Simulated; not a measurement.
## Slab bands of Sr(111), 13 layers

Aim: the slab bands of Sr(111), 13 layers, with their weight on the outer layers.

Main program and level: unnamed code; plane-wave DFT, PBE, built-in PAW, in the first sound run; inputs show where later runs differ.

## 1. The structure

The cell holds 13 atoms: 13 Sr. Its edges and angles: a = 4.299 Å, b = 4.299 Å, c = 60.123 Å, α = 90.0°, β = 90.0°, γ = 60.0°. Vacuum lies along c.

## 2. Relaxation

The structure is relaxed first, because levels and dipoles at a surface follow the positions of the outer atoms.

input.yaml

```yaml
crystal:
  lattice:
    - [4.2992092296, 0.0, 0.0]
    - [2.1496046148, 3.723224409, 0.0]
    - [0.0, 0.0, 60.1234756401]
  atoms:
    - { symbol: Sr, position: [0.0, 0.0, 0.1496919449] }
    - { symbol: Sr, position: [0.3333333333, 0.3333333333, 0.2080766207] }
    - { symbol: Sr, position: [0.6666666667, 0.6666666667, 0.2664612966] }
    - { symbol: Sr, position: [0.0, 0.0, 0.3248459724] }
    - { symbol: Sr, position: [0.3333333333, 0.3333333333, 0.3832306483] }
    - { symbol: Sr, position: [0.6666666667, 0.6666666667, 0.4416153241] }
    - { symbol: Sr, position: [0.0, 0.0, 0.5] }
    - { symbol: Sr, position: [0.3333333333, 0.3333333333, 0.5583846759] }
    - { symbol: Sr, position: [0.6666666667, 0.6666666667, 0.6167693517] }
    - { symbol: Sr, position: [0.0, 0.0, 0.6751540276] }
    - { symbol: Sr, position: [0.3333333333, 0.3333333333, 0.7335387034] }
    - { symbol: Sr, position: [0.6666666667, 0.6666666667, 0.7919233793] }
    - { symbol: Sr, position: [0.0, 0.0, 0.8503080551] }
kpoints:
  mp_grid: { grid: [12, 12, 1] }
hamiltonian:
  xc: pbe
scf:
  occupations: { method: fermi_dirac, width: 0.1 }
  convergence: { dr2_threshold: 1.0e-08 }
efield:
  axis: 3
  dipole_correction: true
  ramp_position: 0.97
  ramp_width: 0.06
relax:
  f_tol: 0.01
  max_steps: 60
  constraints: [{ sites: [3, 4, 5, 6, 7, 8, 9] }]
output:
  write_potential: true
  write_density: true
  volumetric_format: npy
```

Started as:

```console
$ dft run input.yaml --threads 4 --pin off --max-ram 12288MiB --backend cpu --events-out ev --progress --plain --runs-dir out
```

Numbers of over 12 decimals in the logs are rounded to 6 here.

The program printed:

```text
Engine: dft, aarch64-unknown-linux-gnu
Pseudopotentials: kind: paw
Pseudopotential: Sr, paw, valence charge 10, recommended cutoff 420 eV (normal), Sr.paw
Functional definition: PBE
  parameter kappa = 0.804
  parameter beta = 0.066725
  exchange = pbe_x(kappa = kappa, mu = beta*pi^2/3)
  correlation = pbe_c(beta = beta)
Crystal: 13 atoms, lattice volume = 962.392 Å³
Basis set: ecut = 420 eV, 18687 PW (Γ), exchange–correlation on 60×60×810 points (8 copies of the dense FFT grid, shifted against one another)
Bands: 78, of which v1, the nominal top of the filled ones, is band 65 counted from 1 (64 counted from 0)
Symmetry: 6 space group operations
k-points: 19 of 144 (time reversal used)
Non-local potential: Sr, projectors of the file, l = 0: 3, l = 1: 2, l = 2: 2
PAW form: soft (Blöchl's): semilocal exchange-correlation on the pseudo side does not see the compensation charge
PAW one-centre angular grid: Sr, 110 points (default); XC on 64 Gauss nodes
Initial density: superposition of atomic densities (neutral atoms: chi_scale 0, normalization atom), corrected by the library's trained network
Initial wavefunctions: pseudopotential atomic-orbital guess
Functional: x = pbe(κ = 0.804, μ = 0.219515), c = pbe(β = 0.066725)
SCF iter   1: F=—  HF=-46074.557311 eV  |F-HF|=—  |Δ(HF+E_count)|=         —  Δρ=2.40e-3  dr2=1.43e1  ethr=1.77e-3  p=0.000 e·Å  D=3.00e-13 V/Å  ΔV_dip=-0.00 eV  dr2_dipole=1.24e-9  V_vac-E_F(+/−)=2.52/2.52 eV  ⟨swp⟩=15.2  Hψ=21843  notcnv=0
efield: sawtooth ramp at fractional position 0.9700 (set: `efield.ramp_position`, or a place that a band, a saddle search or an elastic batch's reference lends), width 0.0600; the density the first Hamiltonian is built on has a dipole p = 0.000 e·Å; the dipole correction subtracts the counter field D = 3.00e-13 V/Å, which shifts the + side's vacuum level by -0.00 eV against the − side's; the planar-averaged density in the ramp window peaks in size at 3.6e-5 e/Å³
automatic band count: the SCF goes on with 91 bands, as 78 were too few: the levels above may hold too much charge
preconditioner: auto → LDOS  [metal: Δε(μ)=0.020 eV  Ē_g=2.262 eV  σ=0.100 eV  W_gap=0.05  n_scr=150 (ndim 8)  ℏωp=6.1 eV  f_vac=0.219  D(μ)=18.05/eV (n_scr^D=124)  β→1.0]
SCF iter   2: F=—  HF=-46074.461266 eV  |F-HF|=—  |Δ(HF+E_count)|=   9.60e-2  Δρ=5.97e-4  dr2=7.81e-2  ethr=1.77e-3  p=0.000 e·Å  D=7.62e-7 V/Å  ΔV_dip=-0.00 eV  dr2_dipole=1.75e-8  V_vac-E_F(+/−)=2.67/2.67 eV  ⟨swp⟩=1.6  Hψ=2013  notcnv=0
SCF iter   3: F=—  HF=-46074.461554 eV  |F-HF|=—  |Δ(HF+E_count)|=   2.88e-4  Δρ=3.27e-4  dr2=7.87e-3  ethr=6.01e-5  p=0.000 e·Å  D=2.06e-6 V/Å  ΔV_dip=-0.00 eV  dr2_dipole=7.35e-10  V_vac-E_F(+/−)=2.69/2.69 eV  ⟨swp⟩=2.7  Hψ=1889  notcnv=0
SCF iter   4: F=—  HF=-46074.461579 eV  |F-HF|=—  |Δ(HF+E_count)|=   2.43e-5  Δρ=8.76e-5  dr2=1.35e-4  ethr=6.05e-6  p=0.000 e·Å  D=1.74e-6 V/Å  ΔV_dip=-0.00 eV  dr2_dipole=1.18e-9  V_vac-E_F(+/−)=2.70/2.70 eV  ⟨swp⟩=2.3  Hψ=2445  notcnv=0
SCF iter   5: F=—  HF=-46074.461622 eV  |F-HF|=—  |Δ(HF+E_count)|=   4.32e-5  Δρ=1.81e-5  dr2=1.87e-5  ethr=1.04e-7  p=0.000 e·Å  D=9.16e-7 V/Å  ΔV_dip=-0.00 eV  dr2_dipole=1.35e-9  V_vac-E_F(+/−)=2.71/2.71 eV  ⟨swp⟩=2.6  Hψ=3098  notcnv=0
SCF iter   6: F=—  HF=-46074.461593 eV  |F-HF|=—  |Δ(HF+E_count)|=   2.83e-5  Δρ=8.86e-6  dr2=2.41e-6  ethr=1.44e-8  p=0.000 e·Å  D=2.84e-7 V/Å  ΔV_dip=-0.00 eV  dr2_dipole=2.51e-10  V_vac-E_F(+/−)=2.71/2.71 eV  ⟨swp⟩=2.6  Hψ=2977  notcnv=0
SCF iter   7: F=—  HF=-46074.460886 eV  |F-HF|=—  |Δ(HF+E_count)|=   7.07e-4  Δρ=2.05e-6  dr2=9.31e-8  ethr=1.85e-9  p=0.000 e·Å  D=1.85e-7 V/Å  ΔV_dip=-0.00 eV  dr2_dipole=1.38e-11  V_vac-E_F(+/−)=2.71/2.71 eV  ⟨swp⟩=2.0  Hψ=2603  notcnv=0
SCF iter   8: F=-46074.460886 eV  HF=-46074.460886 eV  |F-HF|=2.02e-9  |Δ(HF+E_count)|=   2.49e-8  Δρ=5.30e-7  dr2=8.90e-9  ethr=7.69e-12  p=0.000 e·Å  D=8.88e-8 V/Å  ΔV_dip=-0.00 eV  dr2_dipole=6.66e-13  V_vac-E_F(+/−)=2.71/2.71 eV  ⟨swp⟩=10.9  Hψ=12796  notcnv=0
SCF 1 converged in 8 iterations: F = -46074.460886 eV  dr2 = 8.90e-9
  greatest PAW one-centre occupation: 0.988 electrons in one spin orbital (limit 2), on the Sr atom at site 0 (counted from 0), in its partial waves of l = 0
relax step   1: F+E_penalty+E_count = -46074.46088635 eV  Δ(F+E_penalty+E_count) = +0.000e0 eV  max|allowed force component| = 7.825e-2 eV/Å  Δτ_max = 0.0000 Å  (8 SCF iters, accepted)
Bands: 91, of which v1, the nominal top of the filled ones, is band 65 counted from 1 (64 counted from 0)
Initial density: handed on by an earlier stage of this run
Initial wavefunctions: those handed on with the density
iter 1 solved again at ethr=9.66e-5 eV; its pass at ethr=3.10e-3 eV (dr2=1.26e-1 eV) is discarded
SCF iter   1: F=—  HF=-46074.469337 eV  |F-HF|=—  |Δ(HF+E_count)|=         —  Δρ=4.65e-4  dr2=3.99e-2  ethr=9.66e-5  p=0.000 e·Å  D=8.88e-8 V/Å  ΔV_dip=-0.00 eV  dr2_dipole=3.93e-11  V_vac-E_F(+/−)=2.71/2.71 eV  ⟨swp⟩=2.0  Hψ=5415  notcnv=0
efield: sawtooth ramp at fractional position 0.9700 (set: `efield.ramp_position`, or a place that a band, a saddle search or an elastic batch's reference lends), width 0.0600; the density the first Hamiltonian is built on has a dipole p = 0.000 e·Å; the dipole correction subtracts the counter field D = 8.88e-8 V/Å, which shifts the + side's vacuum level by -0.00 eV against the − side's; the planar-averaged density in the ramp window peaks in size at 5.4e-6 e/Å³
preconditioner: auto → LDOS  [metal: Δε(μ)=0.024 eV  Ē_g=2.261 eV  σ=0.100 eV  W_gap=0.06  n_scr=150 (ndim 8)  ℏωp=6.1 eV  f_vac=0.224  D(μ)=17.45/eV (n_scr^D=112)  β→1.0]
SCF iter   2: F=—  HF=-46074.467784 eV  |F-HF|=—  |Δ(HF+E_count)|=   1.55e-3  Δρ=1.44e-4  dr2=1.17e-3  ethr=3.07e-5  p=0.000 e·Å  D=4.05e-7 V/Å  ΔV_dip=-0.00 eV  dr2_dipole=3.89e-11  V_vac-E_F(+/−)=2.67/2.67 eV  ⟨swp⟩=1.3  Hψ=1756  notcnv=0
SCF iter   3: F=—  HF=-46074.467888 eV  |F-HF|=—  |Δ(HF+E_count)|=   1.04e-4  Δρ=5.68e-5  dr2=2.11e-4  ethr=8.97e-7  p=0.000 e·Å  D=1.18e-7 V/Å  ΔV_dip=-0.00 eV  dr2_dipole=3.68e-11  V_vac-E_F(+/−)=2.69/2.69 eV  ⟨swp⟩=2.6  Hψ=2886  notcnv=0
SCF iter   4: F=—  HF=-46074.467894 eV  |F-HF|=—  |Δ(HF+E_count)|=   6.03e-6  Δρ=2.24e-5  dr2=1.77e-5  ethr=1.62e-7  p=0.000 e·Å  D=1.21e-7 V/Å  ΔV_dip=-0.00 eV  dr2_dipole=8.74e-16  V_vac-E_F(+/−)=2.69/2.69 eV  ⟨swp⟩=2.0  Hψ=2761  notcnv=0
SCF iter   5: F=—  HF=-46074.467863 eV  |F-HF|=—  |Δ(HF+E_count)|=   3.09e-5  Δρ=4.96e-6  dr2=8.61e-7  ethr=1.36e-8  p=-0.000 e·Å  D=-3.54e-8 V/Å  ΔV_dip=0.00 eV  dr2_dipole=1.14e-11  V_vac-E_F(+/−)=2.69/2.69 eV  ⟨swp⟩=2.0  Hψ=2936  notcnv=0
[...]
relax step   2: F+E_penalty+E_count = -46074.46715523 eV  Δ(F+E_penalty+E_count) = -6.269e-3 eV  max|allowed force component| = 5.087e-2 eV/Å  Δτ_max = 0.0639 Å  (8 SCF iters, accepted)
SCF iter   1: F=—  HF=-46074.465599 eV  |F-HF|=—  |Δ(HF+E_count)|=         —  Δρ=9.51e-4  dr2=7.33e-1  ethr=1.17e-3  p=0.000 e·Å  D=9.82e-9 V/Å  ΔV_dip=-0.00 eV  dr2_dipole=7.81e-7  V_vac-E_F(+/−)=2.70/2.70 eV  ⟨swp⟩=6.3  Hψ=4455  notcnv=1
efield: sawtooth ramp at fractional position 0.9700 (set: `efield.ramp_position`, or a place that a band, a saddle search or an elastic batch's reference lends), width 0.0600; the density the first Hamiltonian is built on has a dipole p = 0.000 e·Å; the dipole correction subtracts the counter field D = 9.82e-9 V/Å, which shifts the + side's vacuum level by -0.00 eV against the − side's; the planar-averaged density in the ramp window peaks in size at 4.6e-6 e/Å³
preconditioner: auto → LDOS  [metal: Δε(μ)=0.026 eV  Ē_g=2.266 eV  σ=0.100 eV  W_gap=0.06  n_scr=150 (ndim 8)  ℏωp=6.1 eV  f_vac=0.228  D(μ)=17.21/eV (n_scr^D=100)  β→1.0]
SCF iter   2: F=—  HF=-46074.477388 eV  |F-HF|=—  |Δ(HF+E_count)|=   1.18e-2  Δρ=6.37e-4  dr2=9.58e-1  ethr=5.64e-4  p=-0.000 e·Å  D=-2.60e-7 V/Å  ΔV_dip=0.00 eV  dr2_dipole=9.36e-7  V_vac-E_F(+/−)=2.60/2.60 eV  ⟨swp⟩=2.1  Hψ=2063  notcnv=0
SCF iter   3: F=—  HF=-46074.472575 eV  |F-HF|=—  |Δ(HF+E_count)|=   4.81e-3  Δρ=2.65e-4  dr2=1.49e-1  ethr=5.64e-4  p=0.000 e·Å  D=1.63e-7 V/Å  ΔV_dip=-0.00 eV  dr2_dipole=1.47e-7  V_vac-E_F(+/−)=2.64/2.64 eV  ⟨swp⟩=1.0  Hψ=1729  notcnv=0
SCF iter   4: F=—  HF=-46074.472308 eV  |F-HF|=—  |Δ(HF+E_count)|=   2.67e-4  Δρ=1.54e-4  dr2=4.29e-2  ethr=1.14e-4  p=0.000 e·Å  D=5.50e-7 V/Å  ΔV_dip=-0.00 eV  dr2_dipole=2.35e-8  V_vac-E_F(+/−)=2.67/2.67 eV  ⟨swp⟩=1.0  Hψ=1729  notcnv=0
SCF iter   5: F=—  HF=-46074.472162 eV  |F-HF|=—  |Δ(HF+E_count)|=   1.46e-4  Δρ=7.03e-5  dr2=1.14e-2  ethr=3.30e-5  p=0.000 e·Å  D=4.71e-7 V/Å  ΔV_dip=-0.00 eV  dr2_dipole=1.03e-8  V_vac-E_F(+/−)=2.67/2.67 eV  ⟨swp⟩=1.0  Hψ=1729  notcnv=0
SCF iter   6: F=—  HF=-46074.472110 eV  |F-HF|=—  |Δ(HF+E_count)|=   5.13e-5  Δρ=1.17e-5  dr2=1.06e-5  ethr=8.75e-6  p=0.000 e·Å  D=1.83e-8 V/Å  ΔV_dip=-0.00 eV  dr2_dipole=3.25e-11  V_vac-E_F(+/−)=2.67/2.67 eV  ⟨swp⟩=1.0  Hψ=1729  notcnv=0
SCF iter   7: F=—  HF=-46074.471414 eV  |F-HF|=—  |Δ(HF+E_count)|=   6.97e-4  Δρ=4.21e-6  dr2=1.67e-5  ethr=8.12e-9  p=0.000 e·Å  D=3.97e-8 V/Å  ΔV_dip=-0.00 eV  dr2_dipole=6.31e-12  V_vac-E_F(+/−)=2.67/2.67 eV  ⟨swp⟩=2.8  Hψ=3062  notcnv=0
SCF iter   8: F=—  HF=-46074.471413 eV  |F-HF|=—  |Δ(HF+E_count)|=   1.27e-7  Δρ=1.40e-6  dr2=2.11e-6  ethr=8.12e-9  p=-0.000 e·Å  D=-3.50e-8 V/Å  ΔV_dip=0.00 eV  dr2_dipole=3.91e-12  V_vac-E_F(+/−)=2.67/2.67 eV  ⟨swp⟩=1.0  Hψ=1729  notcnv=0
SCF iter   9: F=—  HF=-46074.471413 eV  |F-HF|=—  |Δ(HF+E_count)|=   8.11e-9  Δρ=8.04e-7  dr2=3.31e-8  ethr=1.63e-9  p=-0.000 e·Å  D=-2.35e-8 V/Å  ΔV_dip=0.00 eV  dr2_dipole=5.62e-12  V_vac-E_F(+/−)=2.67/2.67 eV  ⟨swp⟩=1.0  Hψ=1729  notcnv=0
SCF iter  10: F=-46074.471413 eV  HF=-46074.471413 eV  |F-HF|=1.43e-9  |Δ(HF+E_count)|=   2.98e-9  Δρ=2.17e-7  dr2=1.99e-9  ethr=7.69e-12  p=-0.000 e·Å  D=-4.01e-8 V/Å  ΔV_dip=0.00 eV  dr2_dipole=9.14e-13  V_vac-E_F(+/−)=2.67/2.67 eV  ⟨swp⟩=10.2  Hψ=11953  notcnv=0
SCF 3 converged in 10 iterations: F = -46074.471413 eV  dr2 = 1.99e-9
relax step   3: F+E_penalty+E_count = -46074.47141340 eV  Δ(F+E_penalty+E_count) = -4.258e-3 eV  max|allowed force component| = 6.891e-3 eV/Å  Δτ_max = 0.1232 Å  (10 SCF iters, accepted)
NSCF: frozen V_eff on 19 k-points
the band table was solved once a step of the walk had ended and its energy, with any forces and stress, was formed, with the checks that follow a solve (9326 applications of the Hamiltonian). They found nothing against the state; the energy, forces and stress were not computed again (output.eigenvalues in the input reference)
WARN: The output density's exchange-correlation potential varies sharply where the density is thin. Do not read a vacuum level from v_tot or v_xc, or from such a field of the output density. On a cell that repeats whose density bears no net charge and no dipole along the vacuum's axis use v_es (v_loc + v_h of the components); under efield.dipole_correction with no amplitude use v_es + v_field, which holds any externa [...]
SCF converged after 10 iterations
Free energy (F): -46074.471413 eV
Harris-Foulkes:  -46074.471413 eV  (|F-HF|=1.43e-9)
Internal energy: -46073.897459 eV  (E = F + TS)
E sigma→0 (E₀):  -46074.184436 eV
Entropy (-TS):   -0.573955 eV (-44.150 meV/atom)
Fermi energy:    3.120895 eV
Dipole field:    D = -0.000001 V/Å  (p = -0.000003 e·Å, saw-weighted, corrected)
Work function:   Φ+ = 2.6726 eV   Φ− = 2.6726 eV
Levels:          The Fermi level and band energies are counted from a zero that moves with the ramp; work functions are not
--- Per-component energies (eV) ---
  E_band       = -2029.866322
  E_kinetic    = 3136.292147
  E_local      = -68274.438816  (includes V_loc(G=0)·N_el)
  E_nonlocal   = 2637.213732
  E_hartree    = 31534.206003
  E_xc         = -2224.369212
  E_vxc        = -2068.077001  (∫ρ·V_xc dr)
  E_paw        = -35031.304713  (= ΣΔE_a)
  E_vpaw       = -529.275054  (= ΣTr[D̂ρ^β])
  E_aug_tail   = -0.000015  (compensation charges beyond the density's cutoff)
  E_efield     = 0.000000  (sawtooth field / dipole correction)
  E_vefield    = 0.000000  (∫n·V_field dr)
  E_ewald      = 22148.503416
  E_smearing   = -0.573955  (= −TS)
  E_closure    = -0.000000  (closes the sum)
  Σ components = -46074.471413   (vs F -46074.471413, Δ=0.00e0)
--- Forces (eV/Å), atoms counted from 1 ---
  atom   1  Sr    -0.00000000     0.00000000    -0.00624856
  atom   2  Sr     0.00000000     0.00000000     0.00689066
  atom   3  Sr     0.00000000    -0.00000000    -0.00235635
  atom   4  Sr     0.00000000    -0.00000000     0.02525896
  atom   5  Sr     0.00000000    -0.00000000     0.00016505
  atom   6  Sr    -0.00000000    -0.00000000    -0.00025265
  atom   7  Sr     0.00000000    -0.00000000     0.00000004
  atom   8  Sr     0.00000000     0.00000000     0.00025247
  atom   9  Sr    -0.00000000     0.00000000    -0.00016531
  atom  10  Sr    -0.00000000     0.00000000    -0.02525772
  atom  11  Sr    -0.00000000     0.00000000     0.00235751
  atom  12  Sr     0.00000000     0.00000000    -0.00688543
  atom  13  Sr     0.00000000    -0.00000000     0.00624116
  max |Σ_I F_I| component: 1.77e-7 eV/Å
--- Band table (eV; the first three rows and the last of 19) ---
  k-point 0: bands = [... 61 lower, 1.2728, 1.5494, 1.7942, 1.9705, 3.2097, 3.2884, 3.4012, 3.5563, ... 22 higher]
  k-point 1: bands = [... 61 lower, 1.3620, 1.6401, 1.8887, 2.0709, 3.2052, 3.2949, 3.4174, 3.5738, ... 22 higher]
  k-point 2: bands = [... 61 lower, 1.6148, 1.8954, 2.1535, 2.3545, 3.1964, 3.3136, 3.4637, 3.6265, ... 22 higher]
  k-point 18: bands = [... 61 lower, 3.0621, 3.0621, 3.1148, 3.1482, 3.1482, 3.1779, 3.2336, 3.2336, ... 22 higher]
--- Relaxed structure (3 steps of the walk, 3 accepted, 0 SCFs on fresh bases) ---
  F+E_penalty+E_count = -46074.47141340 eV   max|allowed force component| = 6.891e-3 eV/Å
  atoms:
    - { symbol: Sr, position: [5.57974690852699e-18, 0, 0.152804] }
    - { symbol: Sr, position: [0.333333, 0.333333, 0.209220] }
    - { symbol: Sr, position: [0.666667, 0.666667, 0.267081] }
    - { symbol: Sr, position: [0.0, 0.0, 0.324846] }
    - { symbol: Sr, position: [0.333333, 0.333333, 0.383231] }
    - { symbol: Sr, position: [0.666667, 0.666667, 0.441615] }
    - { symbol: Sr, position: [0.0, 0.0, 0.500000] }
    - { symbol: Sr, position: [0.333333, 0.333333, 0.5583846759] }
    - { symbol: Sr, position: [0.666667, 0.666667, 0.616769] }
    - { symbol: Sr, position: [0.0, 0.0, 0.675154] }
    - { symbol: Sr, position: [0.333333, 0.333333, 0.732919] }
    - { symbol: Sr, position: [0.666667, 0.666667, 0.790780] }
    - { symbol: Sr, position: [-5.5793701371195935e-18, 0, 0.847196] }
```

Run time: 3 min. Hardware: 4 threads of Arm Neoverse V1, shared host; peak memory 2.5 GiB.

Relaxation path:

```csv
step,energy less that of the first step (eV),largest force component (eV/Å)
1,0.0000,0.0782
2,-0.0063,0.0509
3,-0.0105,0.0069
```

The run keeps the 6 symmetry operations that it works with, so distortions that break them were not tested.

The atoms that moved most (Å):

```csv
atom,dx,dy,dz,length
Sr1,0.000,0.000,0.187,0.187
Sr13,0.000,0.000,-0.187,0.187
Sr2,0.000,0.000,0.069,0.069
Sr12,0.000,0.000,-0.069,0.069
Sr3,0.000,0.000,0.037,0.037
Sr11,0.000,0.000,-0.037,0.037
```

This step gave:

* energy at zero smearing: -46074.1844 eV
* work function, upper face: 2.673 eV

The relaxation took 3 steps and lowered the energy by 0.011 eV; the largest force on the free atoms ends at 0.0069 eV/Å.

The work function of the upper face is 2.67 eV.

(Part 1 of 3 ends here.)

[Logs are printed without paths, hosts, clocks, repeated set-up lines and the standing remarks that a program may print on its own settings, such as how far it seeks lower states.]

[Hosts, paths, dates, database ids (printed as entryN), source tags and the programs' standing remarks are cut or masked in the printed files.]

[Maps of the electrostatic potential energy from the program leave out the sawtooth potential of an applied field or a dipole correction, so their vacuum need not be flat; planar profiles and work functions include it.]
